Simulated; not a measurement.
Entries from a set of simulations; values are calculated unless marked as measured.

**TlBi (model cell, started as rocksalt type): from the cell to its phonons**

It takes space group Fm-3m (No. 225, cubic). The conventional cell has a = 6.301 Å, b = 6.301 Å, c = 6.301 Å, α = 90.00°, β = 90.00°, γ = 90.00°. Tl has 6 Bi at 3.15 Å nearest. Nearest to Bi lie 6 Tl at 3.15 Å. Farther neighbours are not listed.

```
method                                                  : DFT PBEsol, scalar-relativistic, plane waves, norm-conserving pseudopotentials
program                                                 : unnamed code
settings of one run                                     : cutoff 897.976 eV, 12×12×12 k-mesh, Methfessel-Paxton occupations, smearing width 0.15 eV
cost                                                    : 4 runs, 12 min in all on 4 threads of Arm Neoverse V2, shared host (the runs of this entry)
notes                                                   : The structure was built from a prototype and need not be the compound’s stable phase. With no gap, or one that is small against the smearing, the frequencies hang on the k mesh and the smearing, most of all near Kohn anomalies. Spin-orbit coupling is left out, which can matter for the heavy elements here. The starting cell was built on a prototype and not taken from a measurement, so the phase need not exist. These are harmonic frequencies at zero temperature: anharmonic shifts, linewidths and thermal expansion are left out.
space group after relaxation (within 0.01 Å)            : Fm-3m
volume per atom                                         : 31.3 Å³
electronic character                                    : no gap on this mesh
highest optical mode at the zone centre (no LO-TO term) : 82.1 cm⁻¹
lowest optical zone-centre mode                         : 82.1 cm⁻¹
imaginary modes at Γ (the only wavevector solved)       : none
```

The structure is stable against zone-centre distortions, since no mode there is imaginary; other wavevectors were not solved, so zone-boundary instabilities are untested. The optical modes at Γ form one degenerate level at 82 cm⁻¹.

[Logs are printed without paths, hosts, clocks, repeated set-up lines and the standing remarks that a program may print on its own settings, such as how far it seeks lower states.]

[Hosts, paths, dates, database ids (printed as entryN), source tags and the programs' standing remarks are cut or masked in the printed files.]
